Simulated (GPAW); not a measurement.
Two runs on LiCl (honeycomb monolayer).

The cell holds 2 atoms: 1 Li and 1 Cl. Cell: a = 3.889 Å, b = 3.889 Å, c = 11.400 Å, α = 90.0°, β = 90.0°, γ = 120.0°. Vacuum lies along c.

```xyz
2
Lattice="3.8890 0.0000 0.0000 -1.9445 3.3680 0.0000 0.0000 0.0000 11.4000" Properties=species:S:1:pos:R:3
Li    0.0000    2.2453    5.6938
Cl    1.9445    1.1227    5.7062
```

The structure was relaxed with LDA. The runs that relaxed it are not among those shown.

The first (GPAW, one-shot HSE06 on LDA, PAW, 9×9×1 mesh, static) moved the gap on the mesh from 5.94 eV to 7.38 eV.

What gap does the second give (GPAW, one-shot PBE0 on LDA, PAW, 9×9×1 mesh, static)?

8.13 eV, that is +0.75 eV from the first. A hybrid holds a fixed share of exchange, and no screening is computed.

Wall times in the study that this comes from, which may hold more runs than are used here (GPAW, LiCl, 2 atoms, k-mesh 9×9×1, cutoff 600 eV), all on 4 MPI ranks of Arm Neoverse V1, shared host:

| run | level | wall time |
| --- | --- | --- |
| SCF | LDA | 6.1 s |
| hybrid levels | HSE06 on LDA | 4.1 s |
| hybrid levels | PBE0 on LDA | 5.1 s |

Each time is that of one step. Some steps read the files of earlier runs, which need not all be listed here.

[Paths, hosts, dates, memory and timing lines, banners, echoed tables and standing remarks are left out of the program output.]

[Logs are printed without paths, hosts, clocks, repeated set-up lines and the standing remarks that a program may print on its own settings, such as how far it seeks lower states.]

[Runs of the session that timed out or met a known fault of the program may be left out.]

[Hosts, paths, dates, database ids (printed as entryN), source tags and the programs' standing remarks are cut or masked in the printed files.]
